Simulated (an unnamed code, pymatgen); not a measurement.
# Powder indexing, worked

A single-phase powder gives the lines below with neutrons of λ = 1.1545 Å. It contains Zr and K. Its calculated density is 3.43 g/cm³.

The pattern is calculated, not measured: kinematic powder neutron diffraction, constant wavelength, bound coherent scattering lengths of natural elements, Lorentz factor 1/(sin² θ cos θ), nuclear scattering alone (pymatgen; no thermal factor). In this Laue class inequivalent planes fall at the same angle; a line is named by one strong member, which may differ between radiations. Listed are lines of intensity 1 or more between 2° and 65°, the first 28.

| 2θ (°) | I |
| --- | --- |
| 9.493 | 22.6 |
| 19.053 | 55.0 |
| 24.019 | 10.9 |
| 24.654 | 100.0 |
| 27.053 | 83.7 |
| 28.731 | 7.8 |
| 28.748 | 2.6 |
| 32.821 | 6.0 |
| 35.161 | 51.2 |
| 38.659 | 14.4 |
| 40.292 | 40.0 |
| 41.859 | 37.4 |
| 43.022 | 7.4 |
| 43.046 | 3.7 |
| 46.369 | 62.5 |
| 48.837 | 3.0 |
| 48.871 | 3.0 |
| 49.184 | 28.3 |
| 50.552 | 27.0 |
| 51.561 | 2.7 |
| 51.572 | 5.4 |
| 51.926 | 25.8 |
| 54.186 | 2.5 |
| 55.783 | 23.0 |
| 58.287 | 43.0 |
| 58.307 | 21.5 |
| 59.499 | 20.8 |
| 59.538 | 6.9 |

Q: What are the crystal system, the lattice parameters and the possible space groups?

The lines index on hexagonal axes, where 1/d² = 4(h² + hk + k²)/(3a²) + l²/c². Least squares over the listed lines gives 4/(3a²) = 0.127649 and 1/c² = 0.002283 Å⁻².

```
2θ (°)  1/d² obs     hkl  1/d² calc
 9.493   0.02055     003    0.02055
19.053   0.08220     006    0.08220
24.019   0.12993     101    0.12993
24.654   0.13678     012    0.13678
27.053   0.16418     104    0.16418
28.731   0.18473     015    0.18473
28.748   0.18495     009    0.18495
32.821   0.23953     107    0.23953
35.161   0.27379     018    0.27378
38.659   0.32880  0 0 12    0.32880
40.292   0.35599  1 0 10    0.35598
41.859   0.38295     110    0.38295
43.022   0.40350     113    0.40350
43.046   0.40393  0 1 11    0.40394
46.369   0.46514     116    0.46515
48.837   0.51287     021    0.51288
48.871   0.51354  1 0 13    0.51354
49.184   0.51973     202    0.51973
```

(The table shows the first 18 lines; the rest index alike.) Cell: a = 3.2319 Å, c = 20.9273 Å; volume 189.3 Å³.

All indices obey -h+k+l=3n, so the lattice is rhombohedrally centred (R). The space group sets no further condition on zones or rows. Absences alone leave R3, R-3, R32, R3m and R-3m; intensities must choose among them.

The cell's mass is ρV/1.6605 = 391 u, which 3 × KZr (130.32 u each) matches.

Structure used (KZr, R-3m (no. 166)):

| site | atom | x | y | z |
| --- | --- | --- | --- | --- |
| 3b | Zr | 2/3 | 1/3 | 5/6 |
| 3a | K | 0 | 0 | 0 |

The structure is made up (other elements in a known structure type) and was relaxed with DFT (PBE) in that symmetry; it need not be stable.

What the underlying runs cost (KZr), all on 4 threads of Arm Neoverse V2, shared host:

| program | run | level | atoms | k-mesh | cutoff | wall time |
| --- | --- | --- | --- | --- | --- | --- |
| pymatgen | neutron powder pattern | – | – | – | – | 1.2 s |
| unnamed code | cell relaxation | PBE | 2 | 8×8×8 | 420 eV | 7.1 s |

[Logs are printed without paths, hosts, clocks, repeated set-up lines and the standing remarks that a program may print on its own settings, such as how far it seeks lower states.]

[A formula made up here can match a known compound.]
